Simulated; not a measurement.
# 3-layer In2S2 (AB) in a perpendicular field

What dipole does a perpendicular field induce in the 3-layer In2S2 (AB), and does the gap follow? A positive field points along +c.

Main program and level: unnamed code; plane-wave DFT, PBE-D3(BJ), built-in PAW.

### 1. Set-up

The cell holds 12 atoms: 6 S and 6 In. Cell: a = 3.900 Å, b = 3.900 Å, c = 73.038 Å, α = 90.0°, β = 90.0°, γ = 120.0°. Regions: layer 1: In2S2, 4 atoms (2 S and 2 In); layer 2: In2S2, 4 atoms (2 S and 2 In); layer 3: In2S2, 4 atoms (2 S and 2 In). Vacuum lies along c.

### 2. Relaxing the slab

The starting cell is a guess, so the in-plane lattice and the atoms are relaxed first, with the slab cut off from its images along the normal.

The input, input.yaml:

```yaml
crystal:
  lattice:
    - [3.9, 0.0, 0.0]
    - [-1.95, 3.3774990748, 0.0]
    - [0.0, 0.0, 73.0376682964]
  atoms:
    - { symbol: S, position: [0.3333333333, 0.6666666667, 0.3559806961] }
    - { symbol: In, position: [0.0, 0.0, 0.3708535429] }
    - { symbol: In, position: [0.0, 0.0, 0.4097375881] }
    - { symbol: S, position: [0.3333333333, 0.6666666667, 0.4246104349] }
    - { symbol: S, position: [0.6666666667, 0.3333333333, 0.4656851306] }
    - { symbol: In, position: [0.3333333333, 0.6666666667, 0.4805579773] }
    - { symbol: In, position: [0.3333333333, 0.6666666667, 0.5194420227] }
    - { symbol: S, position: [0.6666666667, 0.3333333333, 0.5343148694] }
    - { symbol: S, position: [0.3333333333, 0.6666666667, 0.5753895651] }
    - { symbol: In, position: [0.0, 0.0, 0.5902624119] }
    - { symbol: In, position: [0.0, 0.0, 0.6291464571] }
    - { symbol: S, position: [0.3333333333, 0.6666666667, 0.6440193039] }
  periodic: [true, true, false]
kpoints:
  mp_grid: { grid: [12, 12, 1] }
hamiltonian:
  xc: pbe
  dispersion: d3bj
scf:
  occupations: { method: fermi_dirac, width: 0.05 }
  convergence: { dr2_threshold: 1.0e-09 }
relax:
  f_tol: 0.004
  max_steps: 90
  cell: {}
output:
  write_potential: true
  write_density: true
  volumetric_format: npy
```

Command:

```
dft run input.yaml --threads 4 --pin off --max-ram 8192MiB --backend cpu --events-out ev --progress --plain --runs-dir out
```

Numbers of over 12 decimals in the logs are rounded to 6 here.

Log:

```text
Warning: relax.cell: scf.convergence.dr2_threshold = 1e-9 eV is looser than the 1.24567018916e-10 eV advised for a relaxation that steers and ends on the stress (1e-10 eV for each atom of the cell: 12, times the square of relax.cell.stress_2d_tol = 0.05 N/m over 31.0 Å (the atoms' height at the walk's start and 5 Å past either face), 1.611e-2 GPa, over a crystal's default 0.05). What an SCF threshold leaves in a stress goes as its square root, and in the free energy as the threshold itself, and one threshold admits the most on a small cell: [figures from the program's tests cut] Set scf.convergence.dr2_threshold to 1.24567018916e-10 eV or tighter. [rest of the remark cut]
Engine: dft, x86_64-unknown-linux-gnu
Pseudopotentials: kind: paw
Pseudopotential: S, paw, valence charge 6, recommended cutoff 420 eV (normal), S.paw
Pseudopotential: In, paw, valence charge 13, recommended cutoff 420 eV (normal), In.paw
Functional definition: PBE
  parameter kappa = 0.804
  parameter beta = 0.066725
  exchange = pbe_x(kappa = kappa, mu = beta*pi^2/3)
  correlation = pbe_c(beta = beta)
Crystal: 12 atoms, lattice volume = 962.070 Å³
Basis set: ecut = 420 eV, 19037 PW (Γ), exchange–correlation on 54×54×1000 points (8 copies of the dense FFT grid, shifted against one another)
Bands: 69, of which v1, the nominal top of the filled ones, is band 57 counted from 1 (56 counted from 0)
Symmetry: 12 space group operations
Space group: P-6m2 (ITA 187), of the structure as read, at distance tolerance 9.9e-5 Å
k-points: 19 of 144 (time reversal used)
Non-local potential: S, projectors of the file, l = 0: 2, l = 1: 2, l = 2: 2
Non-local potential: In, projectors of the file, l = 0: 2, l = 1: 2, l = 2: 2, l = 3: 2
PAW form: soft (Blöchl's): semilocal exchange-correlation on the pseudo side does not see the compensation charge
PAW one-centre angular grid: S, 110 points (default); XC on 64 Gauss nodes
PAW one-centre angular grid: In, 590 points (default); XC on 64 Gauss nodes
Initial density: superposition of atomic densities (neutral atoms: chi_scale 0, normalization atom), corrected by the library's trained network
Initial wavefunctions: pseudopotential atomic-orbital guess
Functional: x = pbe(κ = 0.804, μ = 0.219515), c = pbe(β = 0.066725)
SCF iter   1: F=—  HF=-39008.624777 eV  |F-HF|=—  |Δ(HF+E_count)|=         —  Δρ=1.07e-3  dr2=3.28e-2  ethr=1.77e-3  ⟨swp⟩=12.1  Hψ=8078  notcnv=0  defer=15
preconditioner: auto → Resta (q_TF=auto, 1.912 Å⁻¹)  ε∞=1.9  [insulator: Δε(μ)=0.915 eV  Ē_g=13.497 eV  σ=0.050 eV  W_gap=1.00  n_scr=110 (ndim 8)  ℏωp=12.8 eV  f_vac=0.664  D(μ)=0.00/eV (n_scr^D=0)  ε∞_Penn≈1.9  vacuum switching on, ρ_ref=1.3e-2 e/Å³]
SCF iter   2: F=—  HF=-39008.621298 eV  |F-HF|=—  |Δ(HF+E_count)|=   3.48e-3  Δρ=5.06e-4  dr2=2.29e-2  ethr=2.87e-5  ⟨swp⟩=3.6  Hψ=3028  notcnv=0  defer=101
SCF iter   3: F=—  HF=-39008.619237 eV  |F-HF|=—  |Δ(HF+E_count)|=   2.06e-3  Δρ=2.96e-4  dr2=4.24e-3  ethr=2.01e-5  ⟨swp⟩=2.1  Hψ=1657  notcnv=0  defer=103
SCF iter   4: F=—  HF=-39008.619331 eV  |F-HF|=—  |Δ(HF+E_count)|=   9.46e-5  Δρ=1.68e-4  dr2=2.59e-4  ethr=3.72e-6  ⟨swp⟩=2.7  Hψ=1728  notcnv=0  defer=103
SCF iter   5: F=—  HF=-39008.619896 eV  |F-HF|=—  |Δ(HF+E_count)|=   5.65e-4  Δρ=5.98e-5  dr2=3.09e-5  ethr=2.27e-7  ⟨swp⟩=2.9  Hψ=2618  notcnv=0  defer=103
SCF iter   6: F=—  HF=-39008.619945 eV  |F-HF|=—  |Δ(HF+E_count)|=   4.90e-5  Δρ=1.70e-5  dr2=3.52e-6  ethr=2.71e-8  ⟨swp⟩=2.9  Hψ=2775  notcnv=0  defer=103
SCF iter   7: F=—  HF=-39008.619879 eV  |F-HF|=—  |Δ(HF+E_count)|=   6.56e-5  Δρ=5.31e-6  dr2=2.78e-7  ethr=3.09e-9  ⟨swp⟩=2.9  Hψ=2999  notcnv=0  defer=103
SCF iter   8: F=—  HF=-39008.619880 eV  |F-HF|=—  |Δ(HF+E_count)|=   5.58e-7  Δρ=2.28e-6  dr2=2.09e-7  ethr=2.44e-10  ⟨swp⟩=3.0  Hψ=2870  notcnv=0  defer=103
SCF iter   9: F=—  HF=-39008.619880 eV  |F-HF|=—  |Δ(HF+E_count)|=   1.57e-8  Δρ=7.83e-7  dr2=1.17e-8  ethr=1.84e-10  ⟨swp⟩=2.7  Hψ=2232  notcnv=0  defer=103
SCF iter  10: F=-39008.619880 eV  HF=-39008.619880 eV  |F-HF|=1.62e-9  |Δ(HF+E_count)|=   1.12e-8  Δρ=1.98e-7  dr2=4.68e-10  ethr=1.00e-12  ⟨swp⟩=9.3  Hψ=11869  notcnv=0
SCF 1 converged in 10 iterations: F = -39008.619880 eV  dr2 = 4.68e-10
  greatest PAW one-centre occupation: 0.982 electrons in one spin orbital (limit 2), on the In atom at site 1 (counted from 0), in its partial waves of l = 2
relax step   1: F+E_penalty+E_count = -39008.61987976 eV  Δ(F+E_penalty+E_count) = +0.000e0 eV  max|allowed force component| = 7.877e-1 eV/Å  Δτ_max = 0.0000 Å  P = +4.210 N/m  Ω = 962.070 Å³  fix = [c, alpha, beta]  reactions: c +0.000 N/m  (10 SCF iters, accepted)
Crystal: 12 atoms, lattice volume = 943.555 Å³
Basis set: ecut = 420 eV, 18569 PW (Γ), exchange–correlation on 54×54×1000 points (8 copies of the dense FFT grid, shifted against one another)
Initial density: handed on by an earlier stage of this run
Initial wavefunctions: those handed on with the density
iter 1 solved again at ethr=2.05e-4 eV; its pass at ethr=3.10e-3 eV (dr2=2.34e-1 eV) is discarded
SCF iter   1: F=—  HF=-39008.713121 eV  |F-HF|=—  |Δ(HF+E_count)|=         —  Δρ=4.56e-3  dr2=2.35e-1  ethr=2.05e-4  ⟨swp⟩=3.7  Hψ=8897  notcnv=0  defer=1
preconditioner: auto → Resta (q_TF=auto, 1.918 Å⁻¹)  ε∞=1.9  [insulator: Δε(μ)=1.240 eV  Ē_g=13.358 eV  σ=0.050 eV  W_gap=1.00  n_scr=98 (ndim 8)  ℏωp=12.9 eV  f_vac=0.666  D(μ)=0.00/eV (n_scr^D=0)  ε∞_Penn≈1.9  vacuum switching on, ρ_ref=1.3e-2 e/Å³]
SCF iter   2: F=—  HF=-39008.666113 eV  |F-HF|=—  |Δ(HF+E_count)|=   4.70e-2  Δρ=2.50e-3  dr2=5.62e-2  ethr=2.05e-4  ⟨swp⟩=4.0  Hψ=2716  notcnv=0
SCF iter   3: F=—  HF=-39008.658789 eV  |F-HF|=—  |Δ(HF+E_count)|=   7.32e-3  Δρ=1.23e-3  dr2=2.90e-2  ethr=4.93e-5  ⟨swp⟩=3.7  Hψ=2932  notcnv=0  defer=22
SCF iter   4: F=—  HF=-39008.657517 eV  |F-HF|=—  |Δ(HF+E_count)|=   1.27e-3  Δρ=4.37e-4  dr2=2.40e-2  ethr=2.55e-5  ⟨swp⟩=2.9  Hψ=2213  notcnv=0  defer=50
SCF iter   5: F=—  HF=-39008.655080 eV  |F-HF|=—  |Δ(HF+E_count)|=   2.44e-3  Δρ=1.87e-4  dr2=2.86e-4  ethr=2.11e-5  ⟨swp⟩=2.4  Hψ=1756  notcnv=0  defer=51
SCF iter   6: F=—  HF=-39008.655126 eV  |F-HF|=—  |Δ(HF+E_count)|=   4.62e-5  Δρ=4.74e-5  dr2=3.48e-5  ethr=2.51e-7  ⟨swp⟩=3.5  Hψ=2964  notcnv=0  defer=48
SCF iter   7: F=—  HF=-39008.654963 eV  |F-HF|=—  |Δ(HF+E_count)|=   1.63e-4  Δρ=1.76e-5  dr2=8.50e-6  ethr=3.05e-8  ⟨swp⟩=2.9  Hψ=2551  notcnv=0  defer=48
SCF iter   8: F=—  HF=-39008.654898 eV  |F-HF|=—  |Δ(HF+E_count)|=   6.53e-5  Δρ=6.52e-6  dr2=1.11e-6  ethr=7.46e-9  ⟨swp⟩=3.0  Hψ=2514  notcnv=0  defer=46
[...]
SCF iter  12: F=-39008.791546 eV  HF=-39008.791546 eV  |F-HF|=6.91e-10  |Δ(HF+E_count)|=  1.96e-10  Δρ=1.10e-7  dr2=4.62e-10  ethr=1.00e-12  ⟨swp⟩=9.2  Hψ=8033  notcnv=0
SCF 3 converged in 12 iterations: F = -39008.791546 eV  dr2 = 4.62e-10
relax step   3: F+E_penalty+E_count = -39008.79154553 eV  Δ(F+E_penalty+E_count) = -1.366e-1 eV  max|allowed force component| = 7.405e-2 eV/Å  Δτ_max = 0.1457 Å  P = +0.050 N/m  Ω = 953.833 Å³  energy of the carried Pulay correction = +5.687e-4 eV  fix = [c, alpha, beta]  reactions: c +0.000 N/m  (12 SCF iters, accepted)
[...]
relax step   4: F+E_penalty+E_count = -39008.79337338 eV  Δ(F+E_penalty+E_count) = -1.828e-3 eV  max|allowed force component| = 2.031e-2 eV/Å  Δτ_max = 0.0562 Å  P = -0.117 N/m  Ω = 953.487 Å³  energy of the carried Pulay correction = +5.927e-4 eV  fix = [c, alpha, beta]  reactions: c +0.000 N/m  (10 SCF iters, accepted)
[...]
relax step   5: F+E_penalty+E_count = -39008.79377172 eV  Δ(F+E_penalty+E_count) = -3.983e-4 eV  max|allowed force component| = 1.780e-3 eV/Å  Δτ_max = 0.0061 Å  P = +0.051 N/m  Ω = 951.543 Å³  energy of the carried Pulay correction = +7.277e-4 eV  fix = [c, alpha, beta]  reactions: c +0.000 N/m  (9 SCF iters, accepted)
[...]
relax step   6: F+E_penalty+E_count = -39008.79375764 eV  Δ(F+E_penalty+E_count) = +1.408e-5 eV  max|allowed force component| = 9.685e-5 eV/Å  Δτ_max = 0.0003 Å  P = +0.001 N/m  Ω = 951.836 Å³  energy of the carried Pulay correction = +7.074e-4 eV  fix = [c, alpha, beta]  reactions: c +0.000 N/m  (6 SCF iters, accepted)
Initial wavefunctions: pseudopotential atomic-orbital guess (no wavefunctions were taken with the density)
iter 1 solved again at ethr=1.56e-7 eV; its pass at ethr=3.10e-3 eV (dr2=1.78e-4 eV) is discarded
SCF iter   1: F=—  HF=-39008.793358 eV  |F-HF|=—  |Δ(HF+E_count)|=         —  Δρ=9.39e-6  dr2=1.50e-7  ethr=1.56e-7  ⟨swp⟩=6.1  Hψ=13813  notcnv=0
SCF iter   2: F=—  HF=-39008.793080 eV  |F-HF|=—  |Δ(HF+E_count)|=   2.78e-4  Δρ=4.40e-6  dr2=3.18e-8  ethr=1.31e-10  ⟨swp⟩=4.2  Hψ=4190  notcnv=0
SCF iter   3: F=—  HF=-39008.793080 eV  |F-HF|=—  |Δ(HF+E_count)|=   4.45e-8  Δρ=9.91e-7  dr2=4.25e-8  ethr=2.79e-11  ⟨swp⟩=2.3  Hψ=2513  notcnv=0
SCF iter   4: F=—  HF=-39008.793080 eV  |F-HF|=—  |Δ(HF+E_count)|=   1.09e-9  Δρ=6.36e-7  dr2=1.86e-8  ethr=2.79e-11  ⟨swp⟩=2.9  Hψ=1807  notcnv=0
SCF iter   5: F=—  HF=-39008.793080 eV  |F-HF|=—  |Δ(HF+E_count)|=   1.14e-9  Δρ=2.70e-7  dr2=2.85e-9  ethr=1.64e-11  ⟨swp⟩=1.8  Hψ=1900  notcnv=0
SCF iter   6: F=-39008.793080 eV  HF=-39008.793080 eV  |F-HF|=1.67e-10  |Δ(HF+E_count)|=  5.82e-11  Δρ=6.62e-8  dr2=1.09e-10  ethr=1.00e-12  ⟨swp⟩=11.7  Hψ=10764  notcnv=0
SCF 7 converged in 6 iterations: F = -39008.793080 eV  dr2 = 1.09e-10
relax step   7: F+E_penalty+E_count = -39008.79308025 eV  Δ(F+E_penalty+E_count) = +6.774e-4 eV  max|allowed force component| = 7.116e-5 eV/Å  Δτ_max = 0.0000 Å  P = -0.002 N/m  Ω = 951.836 Å³  fix = [c, alpha, beta]  reactions: c +0.000 N/m  stress off target by 2.00e-3 N/m on what of the cell is left free  SCF on the basis re-selected at this cell (its energy is not comparable with the rows above)  (6 SCF iters)
basis re-selected at this cell: Δ(F+E_penalty+E_count) = +6.774e-4 eV, ΔP = -0.003 N/m vs the last step (what re-selecting the basis moved, of the pressure what is left beyond the Pulay correction that the steps carried, after the strain that the cell walked since its last selection, with what the two solves' SCF thresholds leave and, on support functions, any second-order correction that the steps lacked; it is no m [...]
WARN: The output density's exchange-correlation potential varies sharply where the density is thin. Do not read a vacuum level from v_tot or v_xc, or from such a field of the output density. On a cell that repeats whose density bears no net charge and no dipole along the vacuum's axis use v_es (v_loc + v_h of the components); under efield.dipole_correction with no amplitude use v_es + v_field, which holds any externa [...]
SCF converged after 6 iterations
Free energy (F): -39008.793080 eV
Harris-Foulkes:  -39008.793080 eV  (|F-HF|=1.67e-10)
Internal energy: -39008.793080 eV  (E = F + TS)
E sigma→0 (E₀):  -39008.793080 eV
Entropy (-TS):   -0.000001 eV (-0.000 meV/atom)
Fermi energy:    -5.316971 eV
--- Per-component energies (eV) ---
  E_band       = -1792.180726
  E_kinetic    = 2095.124937
  E_local      = -943836.449903  (includes V_loc(G=0)·N_el)
  E_nonlocal   = 2377.158370
  E_hartree    = 470272.091839
  E_xc         = -1871.093963
  E_vxc        = -1115.988666  (∫ρ·V_xc dr)
  E_paw        = -28535.511345  (= ΣΔE_a)
  E_vpaw       = -1856.202525  (= ΣTr[D̂ρ^β])
  E_aug_tail   = 0.000166  (compensation charges beyond the density's cutoff)
  E_ewald      = 460492.972840
  E_disp       = -3.086021  (pairwise vdW)
  E_smearing   = -0.000001  (= −TS)
  E_closure    = 0.000000  (closes the sum)
  Σ components = -39008.793080   (vs F -39008.793080, Δ=0.00e0)
--- Forces (eV/Å), atoms counted from 1 ---
  atom   1  S      0.00000000     0.00000000    -0.00005911
  atom   2  In     0.00000000    -0.00000000    -0.00000374
  atom   3  In    -0.00000000    -0.00000000    -0.00007116
  atom   4  S      0.00000000     0.00000000    -0.00002129
  atom   5  S      0.00000000     0.00000000     0.00001727
  atom   6  In     0.00000000    -0.00000000    -0.00004467
  atom   7  In     0.00000000    -0.00000000     0.00004467
  atom   8  S      0.00000000     0.00000000    -0.00001727
  atom   9  S      0.00000000     0.00000000     0.00002129
  atom  10  In     0.00000000    -0.00000000     0.00007116
  atom  11  In     0.00000000    -0.00000000     0.00000374
  atom  12  S      0.00000000     0.00000000     0.00005911
  max |Σ_I F_I| component: 9.71e-17 eV/Å
--- 2D stress c σ (N/m, compression-positive) ---
       -0.002004       0.000000       0.000000
        0.000000      -0.002004       0.000000
        0.000000       0.000000       0.000000
  P = ½ c Tr σ = -0.0020 N/m
--- Band table (eV; the first three rows and the last of 19) ---
  k-point 0: bands = [... 53 lower, -7.0524, -6.9410, -6.5015, -5.9638, -4.8058, -4.4322, -4.0226, -3.1531, ... 8 higher]
  k-point 1: bands = [... 53 lower, -7.1144, -6.7472, -6.3842, -5.9461, -4.4357, -4.1663, -3.8329, -2.8346, ... 8 higher]
  k-point 2: bands = [... 53 lower, -7.2819, -6.6230, -6.3278, -6.0289, -3.8258, -3.6990, -3.5183, -2.5023, ... 8 higher]
  k-point 18: bands = [... 53 lower, -7.8052, -7.3119, -7.3073, -7.1345, -3.7398, -3.6787, -3.6531, -2.9209, ... 8 higher]
  the weakly bound empty levels are not read free of the cell's end (no_gap_told)
--- Relaxed structure (6 steps of the walk, 6 accepted, 1 SCFs on fresh bases) ---
  F+E_penalty+E_count = -39008.79308025 eV   max|allowed force component| = 7.116e-5 eV/Å   (the final SCF, on the basis selected at the relaxed cell)
  cell:  # Å, volume = 951.8355 Å³
    - [3.879200, 0.0, 0.0]
    - [-1.939600, 3.359486, 0.0]
    - [0.0, 0.0, 73.0376682964]
  atoms:
    - { symbol: S, position: [0.333333, 0.666667, 0.354383] }
    - { symbol: In, position: [-1.233581138292887e-17, -3.083952846216893e-17, 0.370689] }
    - { symbol: In, position: [-1.2335811382928871e-17, -3.083952846216893e-17, 0.408996] }
    - { symbol: S, position: [0.333333, 0.666667, 0.425202] }
    - { symbol: S, position: [0.666667, 0.333333, 0.464653] }
    - { symbol: In, position: [0.333333, 0.666667, 0.480856] }
    - { symbol: In, position: [0.333333, 0.666667, 0.519144] }
    - { symbol: S, position: [0.666667, 0.333333, 0.535347] }
    - { symbol: S, position: [0.333333, 0.666667, 0.574798] }
    - { symbol: In, position: [-1.233581138292887e-17, -3.083952846216893e-17, 0.591004] }
    - { symbol: In, position: [-1.233581138292887e-17, -3.083952846216893e-17, 0.629311] }
    - { symbol: S, position: [0.333333, 0.666667, 0.645617] }
```

It took 8.8 min on 4 threads of Intel Xeon at 2.50GHz (Skylake/Cascade Lake), shared host; peak memory 2.2 GiB.

The steps of the relaxation:

| step | energy less that of the first step (eV) | largest force component (eV/Å) | volume (Å³) |
| --- | --- | --- | --- |
| 1 | 0.0000 | 0.7877 | 962.07 |
| 2 | -0.0350 | 0.9314 | 943.55 |
| 3 | -0.1717 | 0.0740 | 953.83 |
| 4 | -0.1735 | 0.0203 | 953.49 |
| 5 | -0.1739 | 0.0018 | 951.54 |
| 6 | -0.1739 | 0.0001 | 951.84 |
| 7* | -0.1732 | 0.0001 | 951.84 |

Relaxation steps marked * repeat the geometry before them on a plane-wave basis chosen anew for their cell, so energy and pressure can jump there.

The run keeps the 12 symmetry operations that it works with, so distortions that break them were not tested.

| cell as run | before | after | change |
| --- | --- | --- | --- |
| a (Å) | 3.900 | 3.879 | -0.5 % |
| b (Å) | 3.900 | 3.879 | -0.5 % |

The atoms that moved most (Å, along periodic axes as changes of fractional coordinates times the final cell, across vacuum about the mean position):

| atom | dx | dy | dz | length |
| --- | --- | --- | --- | --- |
| S1 | 0.000 | 0.000 | -0.117 | 0.117 |
| S12 | 0.000 | 0.000 | 0.117 | 0.117 |
| S8 | 0.000 | 0.000 | 0.075 | 0.075 |
| S5 | 0.000 | 0.000 | -0.075 | 0.075 |
| In10 | 0.000 | 0.000 | 0.054 | 0.054 |
| In3 | 0.000 | 0.000 | -0.054 | 0.054 |
| S4 | 0.000 | 0.000 | 0.043 | 0.043 |
| S9 | 0.000 | 0.000 | -0.043 | 0.043 |

The lattice constant a goes from 3.900 to 3.879 Å.

[end of part 1 of 3]

[Logs are printed without paths, hosts, clocks, repeated set-up lines and the standing remarks that a program may print on its own settings, such as how far it seeks lower states.]

[Hosts, paths, dates, database ids (printed as entryN), source tags and the programs' standing remarks are cut or masked in the printed files.]

[Maps of the electrostatic potential energy from the program leave out the sawtooth potential of an applied field or a dipole correction, so their vacuum need not be flat; planar profiles and work functions include it.]
